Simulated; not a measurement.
**Collinear magnetic orders of 1 ML Co on Nb(001), 1 substrate layers**

A self-consistent run ends on one state, which hangs on the start. Several orders of 1 ML Co on Nb(001), 1 substrate layers are therefore started and their energies compared.

Calculated with an electronic-structure code; PBE; plane-wave spin-polarised DFT, collinear, PAW, relaxation of atoms; PAW set soft_1.

## Step 1: Starting point

The cell holds 2 atoms: 1 Nb and 1 Co. Its edges and angles: a = 3.328 Å, b = 3.328 Å, c = 15.305 Å, α = 90.0°, β = 90.0°, γ = 90.0°. pseudomorphic film on a typed substrate lattice, hard-sphere layer spacings, unrelaxed, 14 A of vacuum. Vacuum lies along c.

Coordinates:

```cif
data_structure
_symmetry_space_group_name_H-M 'P 1'
_symmetry_Int_Tables_number 1
_cell_length_a 3.3279
_cell_length_b 3.3279
_cell_length_c 15.3054
_cell_angle_alpha 90.000
_cell_angle_beta 90.000
_cell_angle_gamma 90.000
_cell_volume 169.51
loop_
_atom_site_label
_atom_site_type_symbol
_atom_site_fract_x
_atom_site_fract_y
_atom_site_fract_z
_atom_site_occupancy
Nb1 Nb 0.00000 0.00000 0.45735 1
Co2 Co 0.50000 0.50000 0.54265 1
```

## Step 2: A first, coarse relaxation

The atoms that the input leaves free are moved downhill until their forces fall under the threshold; the cell stays fixed.

Input file input.yaml:

```yaml
crystal:
  lattice:
    - [3.3279, 0.0, 0.0]
    - [0.0, 3.3279, 0.0]
    - [0.0, 0.0, 15.305429]
  atoms:
    - { symbol: Nb, position: [0.0, 0.0, 0.457354] }
    - { symbol: Co, position: [0.5, 0.5, 0.542646], spin: 2.0 }
magnetization:
  spin_polarized: true
kpoints:
  mp_grid: { grid: [8, 8, 1] }
hamiltonian:
  xc: pbe
  pseudopotentials: { kind: paw, paw: { folder: soft_1 } }
scf:
  occupations: { method: fermi_dirac, width: 0.15 }
  lower_state_search: "off"
relax:
  adjacent_minimum: "off"
  f_tol: 0.05
  max_steps: 40
```

Launch:

```bash
dft run input.yaml --threads 4 --pin off --max-ram 8192MiB --backend cpu --events-out ev --progress --plain --runs-dir out
```

Numbers of over 12 decimals in the logs are rounded to 6 here.

Output:

```text
band count auto-derived: 21 (N_el = 30.0; filled up to band 15; 20 by the electrons, moments and atoms)
Engine: dft, aarch64-unknown-linux-gnu
Pseudopotentials: kind: paw
Pseudopotential: Nb, paw, valence charge 13, recommended cutoff 420 eV (normal), soft_1/Nb.paw
Pseudopotential: Co, paw, valence charge 17, recommended cutoff 420 eV (normal), soft_1/Co.paw
Functional definition: PBE
  parameter kappa = 0.804
  parameter beta = 0.066725
  exchange = pbe_x(kappa = kappa, mu = beta*pi^2/3)
  correlation = pbe_c(beta = beta)
Crystal: 2 atoms, lattice volume = 169.506 Å³
Basis set: ecut = 420 eV, 3371 PW (Γ), exchange–correlation on 48×48×216 points (8 copies of the dense FFT grid, shifted against one another)
Bands: 21, of which v1, the nominal top of the filled ones, is band 15 counted from 1 (14 counted from 0)
Symmetry: 8 space group operations
Space group: P4mm (ITA 99), of the structure as read, at distance tolerance 5.5e-5 Å
Magnetic group: BNS 99.163 (UNI 823), of the structure as read, at distance tolerance 5.5e-5 Å
k-points: 15 of 64
Non-local potential: Nb, projectors of the file, l = 0: 3, l = 1: 2, l = 2: 2, l = 3: 1
Non-local potential: Co, projectors of the file, l = 0: 3, l = 1: 2, l = 2: 3, l = 3: 1
PAW form: soft (Blöchl's): semilocal exchange-correlation on the pseudo side does not see the compensation charge
PAW one-centre angular grid: Nb, 590 points (default); XC on 64 Gauss nodes
PAW one-centre angular grid: Co, 590 points (default); XC on 64 Gauss nodes
Initial density: superposition of atomic densities (neutral atoms: chi_scale 0, normalization atom)
Starting moments: Σ|m| = 2 μB on 1 of 2 sites
Initial wavefunctions: pseudopotential atomic-orbital guess
Functional: x = pbe(κ = 0.804, μ = 0.219515), c = pbe(β = 0.066725)
SCF iter   1: F=—  HF=-9680.871524 eV  |F-HF|=—  |Δ(HF+E_count)|=         —  Δρ=1.36e-1 (↑3.68e-2 ↓1.36e-1)  dr2=7.29e1  dr2_m=4.54e0  M=0.534 μB ∫|m|=0.556 μB  β_m=0.30  ethr=3.10e-3  ⟨swp⟩=6.9  Hψ=3101  notcnv=0
preconditioner: auto → LDOS  [metal: Δε(μ)=0.053 eV  Ē_g=5.761 eV  σ=0.150 eV  W_gap=0.09  n_scr=20 (ndim 8)  ℏωp=10.7 eV  f_vac=0.640  D(μ)=2.74/eV (n_scr^D=8)]
spin=Collinear: LDOS preconditioning applied to the charge; magnetization (m = ρ↑ − ρ↓) channel mixes plain (no charge-response kernel on spin).
SCF iter   2: F=—  HF=-9676.281658 eV  |F-HF|=—  |Δ(HF+E_count)|=    4.59e0  Δρ=5.22e-2 (↑2.15e-2 ↓5.22e-2)  dr2=2.10e1  dr2_m=9.03e-1  M=0.803 μB ∫|m|=0.849 μB  β_m=0.30  ethr=3.10e-3  ⟨swp⟩=3.1  Hψ=1585  notcnv=0
SCF iter   3: F=—  HF=-9674.733470 eV  |F-HF|=—  |Δ(HF+E_count)|=    1.55e0  Δρ=2.26e-2 (↑1.81e-2 ↓2.26e-2)  dr2=1.97e0  dr2_m=3.53e-2  M=1.243 μB ∫|m|=1.439 μB  β_m=1.00  ethr=3.10e-3  ⟨swp⟩=3.0  Hψ=1342  notcnv=0
SCF iter   4: F=—  HF=-9675.062407 eV  |F-HF|=—  |Δ(HF+E_count)|=   3.29e-1  Δρ=3.97e-2 (↑1.54e-2 ↓3.97e-2)  dr2=7.58e0  dr2_m=2.60e-1  M=0.963 μB ∫|m|=1.130 μB  β_m=0.30  ethr=3.10e-3  ⟨swp⟩=2.3  Hψ=1115  notcnv=0
SCF iter   5: F=—  HF=-9675.124634 eV  |F-HF|=—  |Δ(HF+E_count)|=   6.22e-2  Δρ=5.34e-2 (↑2.01e-2 ↓5.34e-2)  dr2=1.36e1  dr2_m=4.61e-1  M=1.521 μB ∫|m|=1.917 μB  β_m=1.00  ethr=3.10e-3  ⟨swp⟩=2.7  Hψ=1177  notcnv=0
SCF iter   6: F=—  HF=-9674.771665 eV  |F-HF|=—  |Δ(HF+E_count)|=   3.53e-1  Δρ=1.17e-2 (↑1.17e-2 ↓4.37e-3)  dr2=6.53e-1  dr2_m=2.67e-2  M=1.384 μB ∫|m|=1.814 μB  β_m=0.30  ethr=3.10e-3  ⟨swp⟩=2.1  Hψ=843  notcnv=0
SCF iter   7: F=—  HF=-9674.847888 eV  |F-HF|=—  |Δ(HF+E_count)|=   7.62e-2  Δρ=9.44e-3 (↑9.44e-3 ↓7.76e-3)  dr2=7.93e-1  dr2_m=2.59e-3  M=1.425 μB ∫|m|=1.873 μB  β_m=1.00  ethr=2.18e-3  ⟨swp⟩=2.0  Hψ=740  notcnv=0
SCF iter   8: F=—  HF=-9674.866942 eV  |F-HF|=—  |Δ(HF+E_count)|=   1.91e-2  Δρ=3.54e-3 (↑3.54e-3 ↓1.46e-3)  dr2=1.24e-2  dr2_m=9.14e-3  M=1.381 μB ∫|m|=1.806 μB  β_m=0.30  ethr=2.18e-3  ⟨swp⟩=1.4  Hψ=642  notcnv=0
[...]
SCF iter  14: F=—  HF=-9674.903285 eV  |F-HF|=—  |Δ(HF+E_count)|=   9.46e-4  Δρ=2.19e-4 (↑1.95e-4 ↓2.19e-4)  dr2=1.08e-5  dr2_m=6.41e-5  M=1.579 μB ∫|m|=1.911 μB  β_m=0.82  ethr=1.48e-6  ⟨swp⟩=2.5  Hψ=1133  notcnv=0
SCF iter  15: F=—  HF=-9674.903478 eV  |F-HF|=—  |Δ(HF+E_count)|=   1.92e-4  Δρ=2.82e-4 (↑1.46e-4 ↓2.82e-4)  dr2=1.25e-4  dr2_m=5.41e-5  M=1.587 μB ∫|m|=1.908 μB  β_m=0.82  ethr=3.61e-8  ⟨swp⟩=4.1  Hψ=1916  notcnv=0
SCF iter  16: F=—  HF=-9674.903666 eV  |F-HF|=—  |Δ(HF+E_count)|=   1.89e-4  Δρ=2.44e-4 (↑1.39e-4 ↓2.44e-4)  dr2=7.10e-5  dr2_m=4.54e-5  M=1.609 μB ∫|m|=1.912 μB  β_m=0.36  ethr=3.61e-8  ⟨swp⟩=2.7  Hψ=1163  notcnv=0
SCF iter  17: F=—  HF=-9674.904087 eV  |F-HF|=—  |Δ(HF+E_count)|=   4.21e-4  Δρ=1.46e-4 (↑1.46e-4 ↓1.22e-4)  dr2=5.30e-6  dr2_m=2.58e-5  M=1.668 μB ∫|m|=1.927 μB  β_m=0.88  ethr=3.61e-8  ⟨swp⟩=5.0  Hψ=2245  notcnv=0
SCF iter  18: F=—  HF=-9674.904221 eV  |F-HF|=—  |Δ(HF+E_count)|=   1.33e-4  Δρ=1.29e-4 (↑1.29e-4 ↓1.26e-4)  dr2=1.14e-6  dr2_m=2.49e-5  M=1.683 μB ∫|m|=1.931 μB  β_m=0.50  ethr=1.77e-8  ⟨swp⟩=4.1  Hψ=1901  notcnv=0
SCF iter  19: F=—  HF=-9674.904526 eV  |F-HF|=—  |Δ(HF+E_count)|=   3.06e-4  Δρ=1.11e-4 (↑1.11e-4 ↓8.21e-5)  dr2=3.60e-6  dr2_m=1.38e-5  M=1.735 μB ∫|m|=1.950 μB  β_m=0.27  ethr=3.80e-9  ⟨swp⟩=5.0  Hψ=2221  notcnv=0
SCF iter  20: F=—  HF=-9674.904673 eV  |F-HF|=—  |Δ(HF+E_count)|=   1.47e-4  Δρ=6.81e-5 (↑6.67e-5 ↓6.81e-5)  dr2=1.34e-6  dr2_m=6.37e-6  M=1.769 μB ∫|m|=1.962 μB  β_m=0.80  ethr=3.80e-9  ⟨swp⟩=5.0  Hψ=2090  notcnv=0
SCF iter  21: F=—  HF=-9674.904636 eV  |F-HF|=—  |Δ(HF+E_count)|=   3.69e-5  Δρ=1.06e-4 (↑7.45e-5 ↓1.06e-4)  dr2=1.17e-5  dr2_m=1.12e-5  M=1.864 μB ∫|m|=2.018 μB  β_m=0.90  ethr=3.80e-9  ⟨swp⟩=1.2  Hψ=2878  notcnv=0  recentre
SCF iter  22: F=—  HF=-9674.904757 eV  |F-HF|=—  |Δ(HF+E_count)|=   1.21e-4  Δρ=5.84e-5 (↑4.33e-5 ↓5.84e-5)  dr2=1.19e-5  dr2_m=5.31e-7  M=1.809 μB ∫|m|=1.983 μB  β_m=0.81  ethr=3.80e-9  ⟨swp⟩=5.0  Hψ=2235  notcnv=0
SCF iter  23: F=-9674.904752 eV  HF=-9674.904752 eV  |F-HF|=2.80e-7  |Δ(HF+E_count)|=   5.54e-6  Δρ=3.02e-5 (↑2.25e-5 ↓3.02e-5)  dr2=1.95e-6  dr2_m=8.17e-7  M=1.801 μB ∫|m|=1.977 μB  ethr=3.80e-9  ⟨swp⟩=1.1  Hψ=2206  notcnv=0
SCF 1 converged in 23 iterations: F = -9674.904752 eV  dr2 = 1.95e-6
[...]
relax step   1: F+E_penalty+E_count = -9674.90475212 eV  Δ(F+E_penalty+E_count) = +0.000e0 eV  max|allowed force component| = 1.645e0 eV/Å  Δτ_max = 0.0000 Å  (23 SCF iters, dr2 threshold 6.25e-5 eV, accepted)
[...]
relax step   2: F+E_penalty+E_count = -9675.29789034 eV  Δ(F+E_penalty+E_count) = -3.931e-1 eV  max|allowed force component| = 2.560e-1 eV/Å  Δτ_max = 0.1950 Å  (13 SCF iters, dr2 threshold 1.00e-4 eV, accepted)
[...]
relax step   4: F+E_penalty+E_count = -9675.30642335 eV  Δ(F+E_penalty+E_count) = -3.534e-7 eV  max|allowed force component| = 4.297e-2 eV/Å  Δτ_max = 0.0000 Å  (7 SCF iters, accepted)
SCF converged after 7 iterations
Magnetization: 0.7201 μB (15.3600 up, 14.6400 down)
Absolute magnetization: 0.7442 μB (∫|ρ↑−ρ↓|, with the PAW one-centre terms)
Spin contamination: 0.0230 ħ² per cell (⟨S²⟩ above its minimum at these occupations)
Per-site moments (μB) at R_I (Å): [(0.120061, 1.033038), (0.429911, 1.033038)]
Free energy (F): -9675.306423 eV
Harris-Foulkes:  -9675.306423 eV  (|F-HF|=2.18e-8)
Internal energy: -9675.029647 eV  (E = F + TS)
E sigma→0 (E₀):  -9675.168035 eV
Entropy (-TS):   -0.276777 eV (-138.388 meV/atom)
Fermi energy:    -0.275177 eV
--- Per-component energies (eV) ---
  E_band       = -871.318029
  E_kinetic    = 658.434350
  E_local      = -17971.359577  (includes V_loc(G=0)·N_el)
  E_nonlocal   = 532.686003
  E_hartree    = 8448.649131
  E_xc         = -252.700859
  E_vxc        = -312.150904  (∫ρ·V_xc dr)
  E_paw        = -4655.777215  (= ΣΔE_a)
  E_vpaw       = -676.213596  (= ΣTr[D̂ρ^β])
  E_aug_tail   = 0.000032  (compensation charges beyond the density's cutoff)
  E_ewald      = 3565.038488
  E_smearing   = -0.276777  (= −TS)
  E_closure    = 0.000000  (closes the sum)
  Σ components = -9675.306423   (vs F -9675.306423, Δ=0.00e0)
--- Forces (eV/Å), atoms counted from 1 ---
  atom   1  Nb     0.00000000     0.00000000     0.04304301
  atom   2  Co    -0.00000000     0.00000000    -0.04290298
  max |Σ_I F_I| component: 1.40e-4 eV/Å
--- Relaxed structure (4 steps of the walk, 4 accepted, 0 SCFs on fresh bases) ---
  F+E_penalty+E_count = -9675.30642335 eV   max|allowed force component| = 4.297e-2 eV/Å
  atoms:
    - { symbol: Nb, position: [1.3093701934066889e-17, 0, 0.472007] }
    - { symbol: Co, position: [0.500000, 0.500000, 0.527993] }
```

Wall time 18 s (4 threads of Arm Neoverse V1, shared host); peak memory 0.46 GiB.

Step by step:

```csv
step,energy less that of the first step (eV),largest force component (eV/Å)
1,0.0000,1.6454
2,-0.3931,0.2560
3,-0.4017,0.0427
4,-0.4017,0.0430
```

Forces are held to the 8 operations that the run works with; a distortion that breaks them can't arise in this run.

The atoms that moved most (Å):

```csv
atom,dx,dy,dz,length
Nb1,0.000,0.000,0.224,0.224
Co2,0.000,0.000,-0.224,0.224
```

The relaxed structure:

```xyz
2
Lattice="3.3279 0.0000 0.0000 0.0000 3.3279 0.0000 0.0000 0.0000 15.3054" Properties=species:S:1:pos:R:3
Nb    0.0000    0.0000    7.2243
Co    1.6639    1.6639    8.0812
```

The relaxation ends 201 meV an atom lower, with a largest force component of 0.043 eV/Å.

## Step 3: Relaxation

The relaxation goes on from the geometry reached so far.

input.yaml, the sections that differ from step 2:

```yaml
crystal:
  lattice:
    - [3.3279, 0.0, 0.0]
    - [0.0, 3.3279, 0.0]
    - [0.0, 0.0, 15.305429]
  atoms:
    - { symbol: Nb, position: [0.0, 0.0, 0.47200742] }
    - { symbol: Co, position: [0.5, 0.5, 0.52799258], spin: 2.0 }
kpoints:
  mp_grid: { grid: [10, 10, 1] }
relax:
  adjacent_minimum: "off"
  f_tol: 0.01
  max_steps: 60
# magnetization, hamiltonian, scf: as in step 2
```

Output:

```text
[...]
Crystal: 2 atoms, lattice volume = 169.506 Å³
Basis set: ecut = 420 eV, 3371 PW (Γ), exchange–correlation on 48×48×216 points (8 copies of the dense FFT grid, shifted against one another)
Bands: 21, of which v1, the nominal top of the filled ones, is band 15 counted from 1 (14 counted from 0)
Symmetry: 8 space group operations
[...]
k-points: 21 of 100
[...]
Starting moments: Σ|m| = 2 μB on 1 of 2 sites
[...]
SCF iter   1: F=—  HF=-9680.751454 eV  |F-HF|=—  |Δ(HF+E_count)|=         —  Δρ=1.29e-1 (↑3.24e-2 ↓1.29e-1)  dr2=5.46e1  dr2_m=4.44e0  M=0.522 μB ∫|m|=0.545 μB  β_m=0.30  ethr=3.10e-3  ⟨swp⟩=7.1  Hψ=4497  notcnv=0
[...]
SCF iter  22: F=-9675.305336 eV  HF=-9675.305335 eV  |F-HF|=7.27e-8  |Δ(HF+E_count)|=   1.96e-7  Δρ=4.10e-6 (↑2.83e-6 ↓4.10e-6)  dr2=3.01e-8  dr2_m=1.63e-8  M=0.748 μB ∫|m|=0.773 μB  ethr=8.33e-9  ⟨swp⟩=3.0  Hψ=3110  notcnv=0
SCF 1 converged in 22 iterations: F = -9675.305336 eV  dr2 = 3.01e-8
[...]
relax step   1: F+E_penalty+E_count = -9675.30533550 eV  Δ(F+E_penalty+E_count) = +0.000e0 eV  max|allowed force component| = 3.892e-2 eV/Å  Δτ_max = 0.0000 Å  (22 SCF iters, dr2 threshold 2.50e-6 eV, accepted)
[...]
relax step   2: F+E_penalty+E_count = -9675.30555047 eV  Δ(F+E_penalty+E_count) = -2.150e-4 eV  max|allowed force component| = 1.340e-2 eV/Å  Δτ_max = 0.0041 Å  (10 SCF iters, accepted)
[...]
relax step   3: F+E_penalty+E_count = -9675.30558024 eV  Δ(F+E_penalty+E_count) = -2.976e-5 eV  max|allowed force component| = 4.030e-4 eV/Å  Δτ_max = 0.0022 Å  (9 SCF iters, accepted)
SCF converged after 9 iterations
Magnetization: 0.7033 μB (15.3517 up, 14.6483 down)
Absolute magnetization: 0.7277 μB (∫|ρ↑−ρ↓|, with the PAW one-centre terms)
[...]
Per-site moments (μB) at R_I (Å): [(0.110507, 1.031278), (0.431115, 1.031278)]
Free energy (F): -9675.305580 eV
[...]
Internal energy: -9675.028631 eV  (E = F + TS)
E sigma→0 (E₀):  -9675.167106 eV
Entropy (-TS):   -0.276949 eV (-138.475 meV/atom)
Fermi energy:    -0.272376 eV
[...]
--- Forces (eV/Å), atoms counted from 1 ---
  atom   1  Nb     0.00000000     0.00000000     0.00048223
  atom   2  Co    -0.00000000    -0.00000000    -0.00032369
  max |Σ_I F_I| component: 1.59e-4 eV/Å
--- Relaxed structure (3 steps of the walk, 3 accepted, 0 SCFs on fresh bases) ---
  F+E_penalty+E_count = -9675.30558024 eV   max|allowed force component| = 4.030e-4 eV/Å
  atoms:
    - { symbol: Nb, position: [3.6651323162877557e-19, 0, 0.472418] }
    - { symbol: Co, position: [0.500000, 0.500000, 0.527582] }
```

The job ended after 16 s (4 threads; peak memory 0.49 GiB; 63 s of CPU time).

Relaxation path:

```csv
step,energy less that of the first step (eV),largest force component (eV/Å)
1,0.0000,0.0389
2,-0.0002,0.0134
3,-0.0002,0.0004
```

The run keeps the 8 symmetry operations that it works with, so distortions that break them were not tested.

The relaxed structure:

```
Nb Co
1.0
     3.32790    0.00000    0.00000
     0.00000    3.32790    0.00000
     0.00000    0.00000   15.30543
Nb Co
1 1
Direct
  0.00000 0.00000 0.47242
  0.50000 0.50000 0.52758
```

From the first step to the last the energy fell by 0.000 eV, and the largest move was 0.006 Å (Nb1 and 1 other atom alike).

## Step 4: Order 1, typed as ferro +

The first start has every moment pointing the same way.

input.yaml, the sections that differ from step 3:

```yaml
crystal:
  lattice:
    - [3.3279, 0.0, 0.0]
    - [0.0, 3.3279, 0.0]
    - [0.0, 0.0, 15.305429]
  atoms:
    - { symbol: Nb, position: [0.0, 0.0, 0.47241759] }
    - { symbol: Co, position: [0.5, 0.5, 0.52758241], spin: 2.0 }
checkpoint:
  write: ground.run
  compress: false
  write_wavefunctions: false
  write_every: 100000
# magnetization, kpoints, hamiltonian, scf: as in step 3
# relax: removed
```

Output:

```text
[...]
Crystal: 2 atoms, lattice volume = 169.506 Å³
Basis set: ecut = 420 eV, 3371 PW (Γ)
Bands: 21, of which v1, the nominal top of the filled ones, is band 15 counted from 1 (14 counted from 0)
Symmetry: 8 space group operations
[...]
k-points: 21 of 100
[...]
Starting moments: Σ|m| = 2 μB on 1 of 2 sites
[...]
SCF iter   1: F=—  HF=-9680.735985 eV  |F-HF|=—  |Δ(HF+E_count)|=         —  Δρ=1.29e-1 (↑3.23e-2 ↓1.29e-1)  dr2=5.42e1  dr2_m=4.44e0  M=0.523 μB ∫|m|=0.547 μB  β_m=0.30  ethr=3.10e-3  ⟨swp⟩=7.1  Hψ=4523  notcnv=0
[...]
SCF iter  24: F=-9675.305564 eV  HF=-9675.305564 eV  |F-HF|=7.32e-9  |Δ(HF+E_count)|=   2.56e-8  Δρ=1.15e-6 (↑1.02e-6 ↓1.15e-6)  dr2=8.16e-9  dr2_m=8.92e-11  M=0.703 μB ∫|m|=0.727 μB  ethr=2.78e-10  ⟨swp⟩=1.0  Hψ=2473  notcnv=0
SCF 1 converged in 24 iterations: F = -9675.305564 eV  dr2 = 8.16e-9
[...]
SCF converged after 24 iterations
Magnetization: 0.7029 μB (15.3515 up, 14.6485 down)
Absolute magnetization: 0.7273 μB (∫|ρ↑−ρ↓|, with the PAW one-centre terms)
[...]
Per-site moments (μB) at R_I (Å): [(0.110326, 1.031278), (0.431079, 1.031278)]
Free energy (F): -9675.305564 eV
[...]
Internal energy: -9675.028586 eV  (E = F + TS)
E sigma→0 (E₀):  -9675.167075 eV
Entropy (-TS):   -0.276978 eV (-138.489 meV/atom)
Fermi energy:    -0.272425 eV
[...]
```

Run time: 8.6 s. Hardware: 4 threads; peak memory 0.45 GiB; 33 s of CPU time.

In the SCF lines HF is the Harris–Foulkes energy and dr2 the Hartree energy of the density residual, in eV; the loop may stop once dr2 is under the threshold and the program's other checks hold. Hψ counts applications of the Hamiltonian.

Site moment by atom:

```csv
atom,site moment (μB)
Nb1,0.110
Co2,0.431
```

The run ends ferromagnetic, with moments up to 0.431 μB.

(Continued in part 2 of 2.)

[Logs and program files are shortened in this print: banners, set-up blocks, solver, clock and traceback lines can be left out without a mark of their own.]

[Logs are printed without paths, hosts, clocks, repeated set-up lines and the standing remarks that a program may print on its own settings, such as how far it seeks lower states.]

[Hosts, paths, dates, database ids (printed as entryN), source tags and the programs' standing remarks are cut or masked in the printed files.]

[Where a cell is said to come from a database of computed structures, the database is the Materials Project.]
